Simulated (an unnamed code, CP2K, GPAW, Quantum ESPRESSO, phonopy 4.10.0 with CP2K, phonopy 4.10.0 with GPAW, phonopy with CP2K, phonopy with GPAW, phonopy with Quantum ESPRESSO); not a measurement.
# CaInH3 (Pm-3m): zone-centre modes from displaced atoms, part 3 of 3

Aim: the zone-centre modes of CaInH3 (Pm-3m) from the forces on displaced atoms, in more than one program.

Quantum ESPRESSO 7.5; DFT PBE, scalar-relativistic, plane waves, SSSP efficiency pseudopotentials (first level; the others are named where they enter).

So far, highest optical zone-centre mode (no LO-TO term) (cm⁻¹): step 5 (from forces to phonons, Quantum ESPRESSO PBE (own cell)) 1261; step 8 (from forces to phonons, GPAW PBE (own cell)) 1258; step 11 (force constants by phonopy, GPAW PBE szp(dzp)) 1290.

The structure was built from a prototype and need not be the compound's stable phase.

## (12) Side by side: Quantum ESPRESSO PBE SSSP efficiency 45 (own cell) and GPAW PBE szp(dzp)

Numbers from this step:

| Quantity | Value |
| --- | --- |
| root-mean-square difference | 148.2 cm⁻¹ |
| largest difference | 294.1 cm⁻¹ |

Optical modes, paired by symmetry label. Frequencies side by side, by row:

```
q (reciprocal lattice)  mode  Quantum ESPRESSO PBE SSSP efficiency 45 (own cell) (cm⁻¹)  GPAW PBE szp(dzp) (cm⁻¹)
                 0 0 0     1                                                       -376                    -353.6
                 0 0 0     2                                                       -376                    -353.6
                 0 0 0     3                                                       -376                    -353.6
                 0 0 0     4                                                     -192.9                     101.2
                 0 0 0     5                                                     -192.9                     101.2
                 0 0 0     6                                                     -192.9                     101.2
                 0 0 0    10                                                      129.8                     135.3
                 0 0 0    11                                                      129.8                     135.3
                 0 0 0    12                                                      129.8                     135.3
                 0 0 0    13                                                       1261                      1290
                 0 0 0    14                                                       1261                      1290
                 0 0 0    15                                                       1261                      1290
```

The largest difference on the solved modes is 294.1 cm⁻¹, 23 % of the first level's highest frequency, on a mode that goes from 193i to 101 cm⁻¹.

## (13) Displaced cells, CP2K GFN1-xTB

Extended tight binding keeps a minimal basis and fitted matrix elements, to save cost against DFT; its parameters were fitted to molecules.

This step: GFN1-xTB tight binding, periodic (CP2K 2026.2).

forces.py

```python
import os
import numpy as np
from ase.io import read, write
from ase.calculators.cp2k import CP2K
from glob import glob

INP = '''&FORCE_EVAL
 &DFT
  &QS
   METHOD xTB
   EPS_DEFAULT 1E-12
   &XTB
    GFN_TYPE 1
    DO_EWALD T
    CHECK_ATOMIC_CHARGES F
   &END
  &END
  &POISSON
   &EWALD
    EWALD_TYPE SPME
    ALPHA 1.0
    GMAX 75
   &END
  &END
  &KPOINTS
   SCHEME MONKHORST-PACK 6 6 6
   GAMMA_CENTERED T
  &END
  &SCF
   EPS_SCF 1E-6
   SCF_GUESS ATOMIC
   ADDED_MOS 10
   &DIAGONALIZATION
   &END
   &MIXING
    METHOD BROYDEN_MIXING
    ALPHA 0.2
    NBUFFER 10
   &END
   &SMEAR
    METHOD FERMI_DIRAC
    ELECTRONIC_TEMPERATURE 300
   &END
  &END
 &END
&END'''

def calculator(label):
    return CP2K(command='mpirun -n 4 cp2k.psmp -s', label=label, xc=None, basis_set=None, basis_set_file=None, potential_file=None,
                pseudo_potential=None, cutoff=None, max_scf=200, poisson_solver=None, stress_tensor=False, print_level='MEDIUM', inp=INP)

forces = []
for name in sorted(glob('POSCAR-*')):
    atoms = read(name, format='vasp')
    atoms.calc = calculator(name.replace('POSCAR', 'disp'))
    forces.append(atoms.get_forces())
    print(name, 'energy', round(atoms.get_potential_energy(), 6), 'eV  largest force', round(float(abs(forces[-1]).max()), 5), 'eV/A', flush=True)
    atoms.calc.close()
np.save('forces.npy', np.array(forces))
```

POSCAR

```
In Ca H 
 1.0000000000000000
     4.3628636999999983    0.0000000000000000    0.0000000000000000
     0.0000000000000000    4.3628636999999983    0.0000000000000000
     0.0000000000000000    0.0000000000000000    4.3628636999999983
 In  Ca  H  
   1   1   3
Direct
  0.0000000000000000  0.0000000000000000  0.0000000000000000
  0.4999999999999999  0.4999999999999999  0.4999999999999999
  0.4999999999999999  0.4999999999999999  0.0000000000000000
  0.4999999999999999  0.0000000000000000  0.4999999999999999
  0.0000000000000000  0.4999999999999999  0.4999999999999999
```

displace.py

```python
import phonopy
from phonopy.interface.calculator import read_crystal_structure, write_supercells_with_displacements

cell, info = read_crystal_structure('POSCAR', interface_mode='vasp')
ph = phonopy.Phonopy(cell, supercell_matrix=[1, 1, 1], primitive_matrix='P')
ph.generate_displacements(distance=0.03)
write_supercells_with_displacements('vasp', ph.supercell, ph.supercells_with_displacements)
ph.save('phonopy_disp.yaml')
print(len(ph.supercells_with_displacements), 'displaced supercells of', len(ph.supercell), 'atoms')
```

On the command line:

```bash
$ python displace.py
$ python forces.py
```

The program printed:

```text
POSCAR-001 energy -98.792994 eV  largest force 0.02724 eV/A
POSCAR-002 energy -98.793294 eV  largest force 0.02036 eV/A
POSCAR-003 energy -98.79281 eV  largest force 0.04675 eV/A
```

Hardware: 4 MPI ranks of Arm Neoverse V1, shared host.

Worked out from the results:

* net force left over, by displaced cell: 0, 0, 0 eV/Å

The largest force components lie between 0.020 and 0.047 eV/Å.

## (14) From forces to phonons, CP2K GFN1-xTB

phonons.py

```python
import numpy as np
import phonopy

ph = phonopy.load('phonopy_disp.yaml', produce_fc=False, is_nac=False)
f = np.load('forces.npy')
ph.forces = f - f.mean(axis=1, keepdims=True)
ph.produce_force_constants()
ph.symmetrize_force_constants()
ph.run_qpoints([[0, 0, 0]])
print('THz', np.round(ph.qpoints.frequencies[0], 3))
ph.set_irreps([0, 0, 0], degeneracy_tolerance=0.05)
ph.show_irreps()
```

On the command line:

```bash
$ python phonons.py
```

The program printed:

```text
THz [ 0.     0.     0.     0.868  0.868  0.868  6.887  6.887  6.887 11.415
 11.415 11.415 24.481 24.481 24.481]

-------------------------------
  Irreducible representations
-------------------------------
q-point: [0. 0. 0.]
Point group: m-3m
Point group at q-point: m-3m

Original rotation matrices:

     1         2         3         4         5         6
 --------  --------  --------  --------  --------  --------
  1  0  0  -1  0  0   0 -1  0   0  1  0  -1  0  0   1  0  0
  0  1  0   0 -1  0   1  0  0  -1  0  0   0 -1  0   0  1  0
  0  0  1   0  0 -1   0  0  1   0  0 -1   0  0  1   0  0 -1

     7         8         9        10        11        12
 --------  --------  --------  --------  --------  --------
[...]
13        14        15        16        17        18
 --------  --------  --------  --------  --------  --------
[...]
37        38        39        40        41        42
[...]
43        44        45        46        47        48
[...]
Transformation matrix:

 1.000  0.000  0.000
 0.000  1.000  0.000
[...]
C2        sgd       C3        S6        C4        S4
[...]
C3        S6        C2        sgd       C3        S6
[...]
C4        S4        C3        S6        C4        S4
[...]
C3        S6        C2        sgd       C3        S6
 --------  --------  --------  --------  --------  --------
[...]
C2        sgd       C3        S6        C4        S4
 --------  --------  --------  --------  --------  --------
[...]
0  0 -1   0  0  1   0  0 -1   0  0  1   0  0 -1   0  0  1
  0 -1  0   0  1  0  -1  0  0   1  0  0   0  1  0   0 -1  0

Character table:

  1 (  -0.000): T1u
    ( 3,   0.0) ( 3, 180.0) ( 1,   0.0) ( 1, 180.0) ( 1, 180.0) ( 1,   0.0)
    ( 1,   0.0) ( 1, 180.0) ( 1, 180.0) ( 1,   0.0) ( 1, 180.0) ( 1,   0.0)
    ( 1, 180.0) ( 1,   0.0) ( 1, 180.0) ( 1,   0.0) ( 0,   0.0) ( 0,   0.0)
[...]
4 (   0.868): T1u
[...]
7 (   6.887): T1u
[...]
10 (  11.415): T2u
[...]
13 (  24.481): T1u
[...]
( 0,   0.0) ( 0,   0.0) ( 1, 180.0) ( 1,   0.0) ( 0,   0.0) ( 0,   0.0)
    ( 1, 180.0) ( 1,   0.0) ( 0,   0.0) ( 0,   0.0) ( 1,   0.0) ( 1, 180.0)
```

Numbers from this step:

```
highest optical zone-centre mode (no LO-TO term) : 816.6 cm⁻¹
lowest optical zone-centre mode                  : 28.96 cm⁻¹
```

No LO-TO term; unit eigenvectors of the mass-weighted matrix. The modes at Γ (shares of kinetic energy by element, %):

```
mode  frequency (cm⁻¹)  symmetry  In %  Ca %  H %
   1               0.0       T1u    73    25    2
   2               0.0       T1u    73    25    2
   3               0.0       T1u    73    25    2
   4              29.0       T1u    24    74    2
   5              29.0       T1u    24    74    2
   6              29.0       T1u    24    74    2
   7             229.7       T1u     3     0   96
   8             229.7       T1u     3     0   96
   9             229.7       T1u     3     0   96
  10             380.8       T2u     0     0  100
  11             380.8       T2u     0     0  100
  12             380.8       T2u     0     0  100
  13             816.6       T1u     0     0  100
  14             816.6       T1u     0     0  100
  15             816.6       T1u     0     0  100
```

Displacements in mode 6 (29.0 cm⁻¹), the largest set to 1:
```
In1 -0.01 -0.11 -0.34
Ca2  0.02  0.31  1.00
H3  -0.01 -0.23 -0.11
H4  -0.01 -0.04 -0.73
H5   0.00 -0.23 -0.73
```

Displacements in mode 8 (229.7 cm⁻¹), the largest set to 1:
```
In1 -0.03  0.00 -0.01
Ca2  0.01  0.00  0.00
H3   1.00  0.11  0.16
H4   1.00  0.06  0.31
H5   0.50  0.11  0.31
```

The highest optical mode goes from 1261 cm⁻¹ in the first level to 817 cm⁻¹ in the same cell, which was relaxed with PBE and not with GFN1-xTB. The imaginary modes of the first level are gone.

## (15) Side by side: Quantum ESPRESSO PBE SSSP efficiency 45 (own cell) and CP2K GFN1-xTB

Numbers from this step:

| Property | Result |
| --- | --- |
| root-mean-square difference | 418.6 cm⁻¹ |
| largest difference | 573.7 cm⁻¹ |

Optical modes, paired by symmetry label. Frequencies side by side, by row:

```
q (reciprocal lattice)  mode  Quantum ESPRESSO PBE SSSP efficiency 45 (own cell) (cm⁻¹)  CP2K GFN1-xTB (cm⁻¹)
                 0 0 0     1                                                       -376                 28.96
                 0 0 0     2                                                       -376                 28.96
                 0 0 0     3                                                       -376                 28.96
                 0 0 0     4                                                     -192.9                 380.8
                 0 0 0     5                                                     -192.9                 380.8
                 0 0 0     6                                                     -192.9                 380.8
                 0 0 0    10                                                      129.8                 229.7
                 0 0 0    11                                                      129.8                 229.7
                 0 0 0    12                                                      129.8                 229.7
                 0 0 0    13                                                       1261                 816.6
                 0 0 0    14                                                       1261                 816.6
                 0 0 0    15                                                       1261                 816.6
```

The largest difference on the solved modes is 573.7 cm⁻¹, 45 % of the first level's highest frequency, on a mode that goes from 193i to 381 cm⁻¹.

## (16) Displaced cells: too few iterations

One setting is spoiled on purpose, to see what the program and the frequencies make of it.

Edit forces.py of step 13 so:

```diff
@@ -49,3 +49,3 @@
     return CP2K(command='mpirun -n 4 cp2k.psmp -s', label=label, xc=None, basis_set=None, basis_set_file=None, potential_file=None,
-                pseudo_potential=None, cutoff=None, max_scf=200, poisson_solver=None, stress_tensor=False, print_level='MEDIUM', inp=INP)
+                pseudo_potential=None, cutoff=None, max_scf=4, poisson_solver=None, stress_tensor=False, print_level='MEDIUM', inp=INP)
```

POSCAR is that of step 13.

displace.py is that of step 13.

On the command line:

```bash
$ python displace.py
$ python forces.py
```

The program printed:

```text
Proc: [[31589,1],0]
  Errorcode: 1

NOTE: invoking MPI_ABORT causes Open MPI to kill all MPI processes.
You may or may not see output from other processes, depending on
exactly when Open MPI kills them.

"abort". This may have caused other processes in the application to be
terminated by signals sent by prterun (as reported here).
AssertionError
```

The run stopped without converging: “AssertionError SCF run NOT converged”.

The fault: too few iterations.

The loop was cut before its tolerance; more steps or better mixing are needed.

## (17) The ladder

Results are set side by side.

Optical modes at the zone centre, no LO-TO term. Levels:

```
                                             level  volume (Å³/atom)  highest (cm⁻¹)  median (cm⁻¹)  lowest optical (cm⁻¹)  imaginary modes
Quantum ESPRESSO PBE SSSP efficiency 45 (own cell)             16.61            1261          -31.5                   -376                6
                           GPAW PBE 650 (own cell)             16.71            1258          -32.7                 -377.1                6
                                 GPAW PBE szp(dzp)             16.61            1290          118.2                 -353.6                3
                                     CP2K GFN1-xTB             16.61           816.6          305.2                     29                0
```

The highest mode spans 816.6 to 1289.8 cm⁻¹ over the rows.

## (18) Summary of results

| Quantity | Value |
| --- | --- |
| space group after relaxation | Pm-3m |
| highest and lowest optical mode, Quantum ESPRESSO PBE SSSP efficiency 45 (own cell) | 1261 and -376 cm⁻¹ |
| highest and lowest optical mode, GPAW PBE 650 (own cell) | 1258 and -377 cm⁻¹ |
| highest and lowest optical mode, GPAW PBE szp(dzp) | 1290 and -354 cm⁻¹ |
| highest and lowest optical mode, CP2K GFN1-xTB | 817 and 29 cm⁻¹ |
| highest optical zone-centre mode (no LO-TO term) (first level) | 1261 cm⁻¹ |

**Reading.** With Quantum ESPRESSO PBE the optical modes of CaInH3 at the zone centre run from 376i to 1261 cm⁻¹, so the structure is a saddle point at this level. Without the LO-TO term the highest polar mode is the transverse one. In the first level's cell, GPAW PBE szp(dzp) misses Quantum ESPRESSO PBE SSSP efficiency 45 by 12 %, and CP2K GFN1-xTB, the farthest, misses it by 33 % of its highest frequency (root mean square). Each in its own relaxed cell, GPAW PBE 650 misses Quantum ESPRESSO PBE SSSP efficiency 45 by 0.18 % of its highest frequency (root mean square). Of the further levels GPAW PBE 650 (own cell) and GPAW PBE szp(dzp) stand closest, 12 % apart by the same measure. Imaginary modes count as negative numbers here; near zero a small change of the force constants moves a frequency far, so these shares overstate differences in soft modes and another measure could rank the levels otherwise. The forces of GPAW PBE szp(dzp) don't sum to zero, a ripple of the grid, which takes part in the differences above. Only Quantum ESPRESSO PBE SSSP efficiency 45 (own cell), GPAW PBE 650 (own cell) and GPAW PBE szp(dzp) have imaginary modes at the zone centre. No LO-TO term was added to the displaced-cell results, so polar modes near Γ lack their splitting. Fitted and semiempirical models are trusted only near the systems that they were fitted to. These are harmonic frequencies at zero temperature: anharmonic shifts and linewidths and thermal expansion are left out. The structure is a hypothetical one, built on a prototype.

[Host names and launcher messages were left out of these logs when they were recorded.]

[Logs are printed without paths, hosts, clocks, repeated set-up lines and the standing remarks that a program may print on its own settings, such as how far it seeks lower states.]

[Hosts, paths, dates, database ids (printed as entryN), source tags and the programs' standing remarks are cut or masked in the printed files.]
